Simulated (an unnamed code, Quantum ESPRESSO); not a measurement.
# Band offsets of the CdS/InP(110) superlattice, 5 + 5 layers, a = 5.831 Å, part 2 of 7

How do the band edges meet in the CdS/InP(110) superlattice, 5 + 5 layers, a = 5.831 Å?

Quantum ESPRESSO 7.5; plane-wave DFT, LDA, GBRV ultrasoft pseudopotentials; cross-check by the unnamed code with PAW datasets.

So far. Step 3 (Ground state of bulk CdS): The run needed 8 iterations to bring the estimated error under 1e-07 Ry.

## 4. Bands along a path of bulk CdS

The density is frozen and the levels are solved along a path.

The input, a.bands.in:

```
&control
  prefix = 'a.bands'
  outdir = './out'
  pseudo_dir = './pseudo'
  calculation = 'bands'
/
&system
  ibrav = 0
  nat = 4
  ntyp = 2
  ecutwfc = 40
  ecutrho = 200
  occupations = 'smearing'
  smearing = 'fd'
  degauss = 0.002
  nbnd = 26
/
&electrons
  conv_thr = 1e-07
  mixing_beta = 0.5
  electron_maxstep = 120
/
ATOMIC_SPECIES
  Cd  112.4140  cd_lda_v1.uspp.F.UPF
  S   32.0600  s_lda_v1.4.uspp.F.UPF
CELL_PARAMETERS angstrom
  5.83100000000000 0.00000000000000 0.00000000000000
  0.00000000000000 4.12313964109876 0.00000000000000
  0.00000000000000 0.00000000000000 4.12313964109876
ATOMIC_POSITIONS crystal
  Cd  0.000000000000 0.000000000000 0.000000000000
  S   0.250000000000 0.500000000000 0.000000000000
  Cd  0.500000000000 0.500000000000 0.500000000000
  S   0.750000000000 0.000000000000 0.500000000000
K_POINTS crystal_b
6
  0.0000000000 0.0000000000 0.0000000000 20
  1.0000000000 0.0000000000 0.0000000000 1
  0.0000000000 0.0000000000 0.0000000000 20
  0.5000000000 0.0000000000 0.5000000000 1
  0.0000000000 0.0000000000 0.0000000000 20
  0.0000000000 0.5000000000 0.5000000000 1
```

Run with:

```bash
cp -r out/a.save out/a.bands.save
cp out/a.xml out/a.bands.xml
OMP_NUM_THREADS=1 mpirun -n 4 pw.x -nk 4 -in a.bands.in > a.bands.out
```

Output:

```text
[banner, memory and clock lines left out]
Program PWSCF v.7.5 starts

          URL

     Atomic positions and unit cell read from directory:
     ./out/a.bands.save/

     Found identity + (  0.5000 -0.5000 -0.5000) symmetry
     This is a supercell, fractional translations are disabled
     Message from routine setup:
     using ibrav=0 with symmetry is DISCOURAGED, use correct ibrav instead

     G-vector sticks info

     bravais-lattice index     =            0
     lattice parameter (alat)  =      11.0190  a.u.
     unit-cell volume          =     668.9532 (a.u.)^3
     number of atoms/cell      =            4
     number of atomic types    =            2
     number of electrons       =        36.00
     number of Kohn-Sham states=           26
     kinetic-energy cutoff     =      40.0000  Ry
     charge density cutoff     =     200.0000  Ry
     Exchange-correlation=  SLA  PZ   NOGX NOGC
                           (   1   1   0   0   0   0   0)

     celldm(1)=  11.018993  celldm(2)=   0.000000  celldm(3)=   0.000000
     celldm(4)=   0.000000  celldm(5)=   0.000000  celldm(6)=   0.000000

     crystal axes: (cart. coord. in units of alat)
               a(1) = (   1.000000   0.000000   0.000000 )
               a(2) = (   0.000000   0.707107   0.000000 )
               a(3) = (   0.000000   0.000000   0.707107 )

     reciprocal axes: (cart. coord. in units 2 pi/alat)
               b(1) = (  1.000000  0.000000  0.000000 )
               b(2) = (  0.000000  1.414214  0.000000 )
               b(3) = (  0.000000  0.000000  1.414214 )

     PseudoPot. # 1 for Cd read from file:
     ./pseudo/cd_lda_v1.uspp.F.UPF
     Pseudo is Ultrasoft + core correction, Zval = 12.0
     Generated by new atomic code, or converted to UPF format
     Using radial grid of  889 points,  6 beta functions with:
                l(1) =   0
                l(2) =   0
                l(3) =   1
                l(4) =   1
                l(5) =   2
                l(6) =   2
     Q(r) pseudized with  6 coefficients,  rinner =    1.000   1.000   1.000
                                                       1.000   1.000

     PseudoPot. # 2 for S  read from file:
     ./pseudo/s_lda_v1.4.uspp.F.UPF
     Pseudo is Ultrasoft + core correction, Zval =  6.0
     Generated by new atomic code, or converted to UPF format
     Using radial grid of  907 points,  6 beta functions with:
                l(1) =   0
                l(2) =   0
                l(3) =   1
                l(4) =   1
                l(5) =   2
                l(6) =   2
     Q(r) pseudized with  8 coefficients,  rinner =    1.300   1.300   1.300
                                                       1.300   1.300

     atomic species   valence    mass     pseudopotential
     Cd               12.00   112.41400     Cd( 1.00)
     S                 6.00    32.06000     S ( 1.00)

      8 Sym. Ops. (no inversion) found

   Cartesian axes

     site n.     atom                  positions (alat units)
         1        Cd     tau(   1) = (   0.0000000   0.0000000   0.0000000  )
         2        S      tau(   2) = (   0.2500000   0.3535534   0.0000000  )
         3        Cd     tau(   3) = (   0.5000000   0.3535534   0.3535534  )
         4        S      tau(   4) = (   0.7500000   0.0000000   0.3535534  )

     number of k points=    63  Fermi-Dirac smearing, width (Ry)=  0.0020
                       cart. coord. in units 2pi/alat
        k(    1) = (   0.0000000   0.0000000   0.0000000), wk =   0.0317460
        k(    2) = (   0.0500000   0.0000000   0.0000000), wk =   0.0317460
        k(    3) = (   0.1000000   0.0000000   0.0000000), wk =   0.0317460
        k(    4) = (   0.1500000   0.0000000   0.0000000), wk =   0.0317460
        k(    5) = (   0.2000000   0.0000000   0.0000000), wk =   0.0317460
        k(    6) = (   0.2500000   0.0000000   0.0000000), wk =   0.0317460
        k(    7) = (   0.3000000   0.0000000   0.0000000), wk =   0.0317460
        k(    8) = (   0.3500000   0.0000000   0.0000000), wk =   0.0317460
        k(    9) = (   0.4000000   0.0000000   0.0000000), wk =   0.0317460
        k(   10) = (   0.4500000   0.0000000   0.0000000), wk =   0.0317460
        k(   11) = (   0.5000000   0.0000000   0.0000000), wk =   0.0317460
        k(   12) = (   0.5500000   0.0000000   0.0000000), wk =   0.0317460
        k(   13) = (   0.6000000   0.0000000   0.0000000), wk =   0.0317460
        k(   14) = (   0.6500000   0.0000000   0.0000000), wk =   0.0317460
        k(   15) = (   0.7000000   0.0000000   0.0000000), wk =   0.0317460
        k(   16) = (   0.7500000   0.0000000   0.0000000), wk =   0.0317460
        k(   17) = (   0.8000000   0.0000000   0.0000000), wk =   0.0317460
        k(   18) = (   0.8500000   0.0000000   0.0000000), wk =   0.0317460
        k(   19) = (   0.9000000   0.0000000   0.0000000), wk =   0.0317460
        k(   20) = (   0.9500000   0.0000000   0.0000000), wk =   0.0317460
        k(   21) = (   1.0000000   0.0000000   0.0000000), wk =   0.0317460
        k(   22) = (   0.0000000   0.0000000   0.0000000), wk =   0.0317460
        k(   23) = (   0.0250000   0.0000000   0.0353553), wk =   0.0317460
        k(   24) = (   0.0500000   0.0000000   0.0707107), wk =   0.0317460
        k(   25) = (   0.0750000   0.0000000   0.1060660), wk =   0.0317460
        k(   26) = (   0.1000000   0.0000000   0.1414214), wk =   0.0317460
        k(   27) = (   0.1250000   0.0000000   0.1767767), wk =   0.0317460
        k(   28) = (   0.1500000   0.0000000   0.2121320), wk =   0.0317460
        k(   29) = (   0.1750000   0.0000000   0.2474874), wk =   0.0317460
        k(   30) = (   0.2000000   0.0000000   0.2828427), wk =   0.0317460
        k(   31) = (   0.2250000   0.0000000   0.3181981), wk =   0.0317460
        k(   32) = (   0.2500000   0.0000000   0.3535534), wk =   0.0317460
        k(   33) = (   0.2750000   0.0000000   0.3889087), wk =   0.0317460
        k(   34) = (   0.3000000   0.0000000   0.4242641), wk =   0.0317460
        k(   35) = (   0.3250000   0.0000000   0.4596194), wk =   0.0317460
        k(   36) = (   0.3500000   0.0000000   0.4949747), wk =   0.0317460
        k(   37) = (   0.3750000   0.0000000   0.5303301), wk =   0.0317460
        k(   38) = (   0.4000000   0.0000000   0.5656854), wk =   0.0317460
        k(   39) = (   0.4250000   0.0000000   0.6010408), wk =   0.0317460
        k(   40) = (   0.4500000   0.0000000   0.6363961), wk =   0.0317460
        k(   41) = (   0.4750000   0.0000000   0.6717514), wk =   0.0317460
        k(   42) = (   0.5000000   0.0000000   0.7071068), wk =   0.0317460
        k(   43) = (   0.0000000   0.0000000   0.0000000), wk =   0.0317460
[...]
12.5537  12.7208

          k = 0.4000 0.0000 0.5657 (  2855 PWs)   bands (ev):

    -6.6355  -6.5792  -2.2744  -2.2744  -2.2601  -2.2445  -1.8902  -1.8704
    -1.8704  -1.8587  -1.7090  -1.5111   0.9224   1.2249   4.2221   4.4514
     4.6447   4.6448   8.0939   8.5171  11.6056  12.2062  12.2062  12.2465
    12.4192  12.7305

          k = 0.4250 0.0000 0.6010 (  2865 PWs)   bands (ev):

    -6.6168  -6.5847  -2.2711  -2.2711  -2.2634  -2.2543  -1.8778  -1.8665
    -1.8665  -1.8598  -1.6345  -1.5138   0.8712   1.0502   4.3640   4.5046
     4.6154   4.6154   8.0956   8.3482  11.7895  12.1926  12.1926  12.3123
    12.3758  12.7107

          k = 0.4500 0.0000 0.6364 (  2871 PWs)   bands (ev):

    -6.6032  -6.5888  -2.2689  -2.2689  -2.2655  -2.2614  -1.8686  -1.8635
    -1.8635  -1.8604  -1.5731  -1.5159   0.8333   0.9163   4.4773   4.5441
     4.5940   4.5940   8.0953   8.2129  11.9637  12.1813  12.1813  12.2345
    12.4750  12.6614

          k = 0.4750 0.0000 0.6718 (  2868 PWs)   bands (ev):

    -6.5948  -6.5912  -2.2676  -2.2676  -2.2668  -2.2657  -1.8629  -1.8616
    -1.8616  -1.8608  -1.5320  -1.5171   0.8101   0.8314   4.5509   4.5684
     4.5810   4.5810   8.0946   8.1249  12.1075  12.1739  12.1739  12.1872
    12.5372  12.5958

          k = 0.5000 0.0000 0.7071 (  2916 PWs)   bands (ev):

    -6.5921  -6.5921  -2.2673  -2.2673  -2.2672  -2.2672  -1.8611  -1.8611
    -1.8610  -1.8610  -1.5176  -1.5176   0.8023   0.8023   4.5766   4.5766
     4.5766   4.5766   8.0943   8.0943  12.1713  12.1714  12.1714  12.1714
    12.5584  12.5584

          k = 0.0000 0.0000 0.0000 (  2887 PWs)   bands (ev):

    -7.0463  -6.4517  -2.3894  -2.3894  -2.3894  -2.1826  -2.0324  -2.0324
    -1.8998  -1.8998  -1.8096  -1.4556   1.2714   3.4086   3.4086   5.3615
     5.3616   5.3616   6.1947   8.6623   9.5027  11.6629  11.6629  11.6629
    14.2645  15.8702

          k = 0.0000 0.0354 0.0354 (  2861 PWs)   bands (ev):

    -7.0427  -6.4517  -2.3878  -2.3875  -2.3874  -2.1818  -2.0356  -2.0313
    -1.9004  -1.8991  -1.8107  -1.4502   1.2723   3.3974   3.4006   5.2625
     5.3465   5.3466   6.2989   8.6941   9.5247  11.6273  11.6822  11.6823
    14.2409  15.7420

          k = 0.0000 0.0707 0.0707 (  2859 PWs)   bands (ev):

    -7.0317  -6.4518  -2.3833  -2.3820  -2.3819  -2.1796  -2.0444  -2.0278
    -1.9027  -1.8974  -1.8140  -1.4346   1.2750   3.3652   3.3774   5.0448
     5.3021   5.3022   6.5314   8.7880   9.5893  11.5258  11.7396  11.7397
    14.1724  15.4227

          k = 0.0000 0.1061 0.1061 (  2855 PWs)   bands (ev):

    -7.0138  -6.4520  -2.3756  -2.3728  -2.3728  -2.1763  -2.0575  -2.0220
    -1.9063  -1.8948  -1.8196  -1.4112   1.2792   3.3161   3.3418   4.7887
     5.2305   5.2306   6.8110   8.9396   9.6925  11.3717  11.8333  11.8334
    14.0645  15.0065

          k = 0.0000 0.1414 0.1414 (  2851 PWs)   bands (ev):

    -6.9893  -6.4523  -2.3646  -2.3603  -2.3603  -2.1723  -2.0729  -2.0136
    -1.9111  -1.8911  -1.8273  -1.3826   1.2847   3.2556   3.2974   4.5215
     5.1351   5.1352   7.1079   9.1426   9.8275  11.1810  11.9607  11.9608
    13.9253  14.5471

          k = 0.0000 0.1768 0.1768 (  2851 PWs)   bands (ev):

    -6.9588  -6.4525  -2.3498  -2.3444  -2.3444  -2.1682  -2.0886  -2.0029
    -1.9166  -1.8865  -1.8370  -1.3520   1.2911   3.1904   3.2488   4.2522
     5.0198   5.0199   7.4099   9.3887   9.9853  10.9685  12.1187  12.1188
    13.7646  14.0733

          k = 0.0000 0.2121 0.2121 (  2847 PWs)   bands (ev):

    -6.9230  -6.4528  -2.3312  -2.3256  -2.3256  -2.1644  -2.1033  -1.9901
    -1.9224  -1.8812  -1.8485  -1.3221   1.2977   3.1268   3.2008   3.9842
     4.8891   4.8892   7.7093   9.6677  10.1540  10.7466  12.3041  12.3042
    13.5944  13.6040

          k = 0.0000 0.2475 0.2475 (  2857 PWs)   bands (ev):

    -6.8829  -6.4530  -2.3087  -2.3040  -2.3040  -2.1613  -2.1158  -1.9757
    -1.9273  -1.8752  -1.8616  -1.2959   1.3038   3.0707   3.1580   3.7190
     4.7474   4.7474   7.9987   9.9655  10.3188  10.5247  12.5139  12.5139
    13.1569  13.4294

          k = 0.0000 0.2828 0.2828 (  2863 PWs)   bands (ev):

    -6.8394  -6.4532  -2.2828  -2.2800  -2.2800  -2.1589  -2.1252  -1.9606
    -1.9303  -1.8753  -1.8686  -1.2753   1.3089   3.0269   3.1243   3.4572
     4.5988   4.5989   8.2699  10.2580  10.3105  10.4610  12.7452  12.7452
    12.7573  13.2876

          k = 0.0000 0.3182 0.3182 (  2845 PWs)   bands (ev):

    -6.7936  -6.4533  -2.2548  -2.2540  -2.2540  -2.1575  -2.1311  -1.9471
    -1.9289  -1.8878  -1.8618  -1.2623   1.3122   2.9992   3.1028   3.1996
     4.4473   4.4474   8.5130  10.1108  10.4974  10.5593  12.4536  12.9955
    12.9956  13.1898

          k = 0.0000 0.3536 0.3536 (  2851 PWs)   bands (ev):

    -6.7467  -6.4534  -2.2271  -2.2269  -2.2269  -2.1569  -2.1330  -1.9408
    -1.9205  -1.8937  -1.8548  -1.2577   1.3134   2.9467   2.9897   3.0954
     4.2965   4.2966   8.7160   9.9329  10.5947  10.5972  12.3324  13.1546
    13.2627  13.2628

          k = 0.0000 0.3889 0.3889 (  2861 PWs)   bands (ev):

    -6.6999  -6.4533  -2.2027  -2.1989  -2.1989  -2.1575  -2.1311  -1.9471
    -1.9009  -1.8878  -1.8477  -1.2623   1.3123   2.6996   2.9992   3.1028
     4.1498   4.1499   8.8648   9.7859  10.4974  10.5593  12.4536  13.1898
    13.4602  13.5447

          k = 0.0000 0.4243 0.4243 (  2871 PWs)   bands (ev):

    -6.6544  -6.4532  -2.1850  -2.1709  -2.1709  -2.1589  -2.1252  -1.9606
    -1.8753  -1.8673  -1.8409  -1.2753   1.3089   2.4598   3.0269   3.1243
     4.0100   4.0101   8.9463   9.6799  10.2581  10.4610  12.7573  13.2876
    13.4268  13.8394

          k = 0.0000 0.4596 0.4596 (  2857 PWs)   bands (ev):

    -6.6114  -6.4530  -2.1747  -2.1613  -2.1434  -2.1434  -2.1158  -1.9757
    -1.8616  -1.8343  -1.8191  -1.2959   1.3039   2.2297   3.0707   3.1580
     3.8799   3.8800   8.9583   9.6179   9.9655  10.3188  13.1568  13.4294
    13.4628  14.1442

          k = 0.0000 0.4950 0.4950 (  2851 PWs)   bands (ev):

    -6.5719  -6.4528  -2.1710  -2.1644  -2.1174  -2.1174  -2.1033  -1.9901
    -1.8485  -1.8283  -1.7589  -1.3221   1.2977   2.0123   3.1268   3.2008
     3.7620   3.7620   8.9197   9.5866   9.6678  10.1540  13.5573  13.5945
    13.6039  14.4560

          k = 0.0000 0.5303 0.5303 (  2843 PWs)   bands (ev):

    -6.5368  -6.4525  -2.1712  -2.1682  -2.0935  -2.0935  -2.0886  -2.0029
    -1.8370  -1.8228  -1.6913  -1.3520   1.2911   1.8118   3.1904   3.2487
     3.6582   3.6583   8.8586   9.3887   9.5670   9.9853  13.6937  13.7646
    14.0733  14.7702

          k = 0.0000 0.5657 0.5657 (  2835 PWs)   bands (ev):

    -6.5070  -6.4523  -2.1738  -2.1723  -2.0729  -2.0726  -2.0726  -2.0136
    -1.8273  -1.8182  -1.6218  -1.3826   1.2848   1.6333   3.2556   3.2973
     3.5706   3.5707   8.7948   9.1426   9.5492   9.8275  13.8515  13.9253
    14.5471  15.0792

          k = 0.0000 0.6010 0.6010 (  2831 PWs)   bands (ev):

    -6.4832  -6.4520  -2.1769  -2.1763  -2.0575  -2.0554  -2.0554  -2.0220
    -1.8196  -1.8145  -1.5569  -1.4112   1.2793   1.4832   3.3161   3.3417
     3.5007   3.5008   8.7393   8.9396   9.5317   9.6925  14.0085  14.0646
    15.0065  15.3707

          k = 0.0000 0.6364 0.6364 (  2847 PWs)   bands (ev):

    -6.4658  -6.4518  -2.1799  -2.1796  -2.0444  -2.0428  -2.0428  -2.0278
    -1.8140  -1.8118  -1.5035  -1.4346   1.2750   1.3685   3.3652   3.3774
     3.4498   3.4499   8.6971   8.7880   9.5166   9.5893  14.1423  14.1725
    15.4227  15.6233

          k = 0.0000 0.6718 0.6718 (  2854 PWs)   bands (ev):

    -6.4552  -6.4517  -2.1819  -2.1818  -2.0356  -2.0351  -2.0351  -2.0313
    -1.8107  -1.8101  -1.4681  -1.4502   1.2723   1.2962   3.3974   3.4005
     3.4189   3.4190   8.6711   8.6941   9.5063   9.5247  14.2326  14.2410
    15.7420  15.8033

          k = 0.0000 0.7071 0.7071 (  2856 PWs)   bands (ev):

    -6.4517  -6.4517  -2.1826  -2.1825  -2.0325  -2.0324  -2.0324  -2.0324
    -1.8096  -1.8096  -1.4556  -1.4556   1.2714   1.2714   3.4085   3.4085
     3.4086   3.4086   8.6623   8.6623   9.5027   9.5027  14.2645  14.2645
    15.8701  15.8702

     XML data file, pseudopotentials, collected wavefunctions

```

Read from the output:

```
valence top, on the run's zero       : 5.362 eV
conduction bottom, on the run's zero : 6.195 eV
gap by band count                    : 0.8330 eV
```

Band numbers count within the set of bands kept for display; the cell holds two formula units, so the X point along 001 folds onto the zone centre. Electronic bands along the path, in eV, zero at the Fermi level, which the smearing puts inside the gap; v1 is the highest filled band, c1 the lowest empty one:

```tsv
point	v4	v3	v2	v1	c1	c2	c3	c4
L	-1.22	-1.22	-1.22	-1.22	2.30	2.30	6.37	6.37
halfway	-2.49	-1.84	-0.85	-0.85	2.08	3.54	4.84	5.60
Γ	-2.39	-0.44	-0.43	-0.43	0.40	2.87	3.71	5.87
halfway	-2.81	-2.70	-1.50	-1.50	2.92	4.14	4.80	4.80
X	-2.39	-2.39	-2.39	-2.39	2.87	2.87	3.71	3.71
```

## 5. Electrostatic potential of bulk CdS

plot_num = 11 writes the bare and Hartree potential, whose mean serves as the common reference.

The input, a.pot.in:

```
&inputpp
  prefix = 'a'
  outdir = './out'
  filplot = 'a.pot.dat'
  plot_num = 11
/
```

Run with:

```bash
OMP_NUM_THREADS=1 mpirun -n 4 pp.x -in a.pot.in > a.pot.out
```

Output:

```text
[banner, memory and clock lines left out]
Program POST-PROC v.7.5 starts

          URL

     ./out/a.save/

     IMPORTANT: XC functional enforced from input :
     Exchange-correlation= PZ
                           (   1   1   0   0   0   0   0)
     Any further DFT definition will be discarded
     Please, verify this is what you really want

     Check: negative core charge=   -0.000002

     negative rho (up, down):  3.898E-02 0.000E+00

     Calling punch_plot, plot_num =  11
     Writing data to file  a.pot.dat
     Message from routine chdens:
     namelist plot not found or invalid, exiting
```

Electrostatic potential energy of an electron; zero at the Fermi level, which the smearing puts inside the gap. Potential energy, planar mean against z:

z (Å), potential energy, planar mean (eV) and a bar from the least value:
```
     0.00      -7.30 
     0.23      -6.11 ####
     0.34      -4.80 ########
     0.57      -1.67 ###################
     0.80       0.77 ###########################
     0.92       1.45 #############################
     1.15       1.45 #############################
     1.37      -0.28 #######################
     1.49      -1.67 ###################
     1.72      -4.80 ########
     1.95      -6.99 #
     2.06      -7.30 
     2.29      -6.11 ####
     2.52      -3.25 ##############
     2.63      -1.67 ###################
     2.86       0.77 ###########################
     3.09       1.69 ##############################
     3.21       1.45 #############################
     3.44      -0.28 #######################
     3.67      -3.25 ##############
     3.78      -4.80 ########
     4.01      -6.99 #
```

## 6. Planar and running averages of bulk CdS

average.x takes the planar mean and smooths it over a window of one repeat.

The input, a.avg.in:

```
1
a.pot.dat
1.0
40
3
7.7916046953
```

Run with:

```bash
OMP_NUM_THREADS=1 average.x < a.avg.in > a.avg.out
```

Output:

```text
[banner, memory and clock lines left out]
Program AVERAGE v.7.5 starts

          URL

     Reading header from file  a.pot.dat
     Reading data from file  a.pot.dat
     Output written to file avg.dat

[...]
```

This step gave:

| Item | Value |
| --- | --- |
| average.x's running mean over the crystal, on the run's own zero | 3.166 eV |
| mean potential by an exact Fourier window over the crystal, on the run's own zero | 3.166 eV |

Electrostatic potential energy of an electron; zero at the Fermi level, which the smearing puts inside the gap; window 4.1231 Å. The potential energy, running mean stays at -2.63 eV for z from 0 to 4.02 Å.

(Continued in part 3 of 7.)

[Logs are printed without paths, hosts, clocks, repeated set-up lines and the standing remarks that a program may print on its own settings, such as how far it seeks lower states.]

[Hosts, paths, dates, database ids (printed as entryN), source tags and the programs' standing remarks are cut or masked in the printed files.]

[Maps of the electrostatic potential energy from the unnamed code leave out the sawtooth potential of an applied field or a dipole correction, so their vacuum need not be flat; planar profiles and work functions include it.]
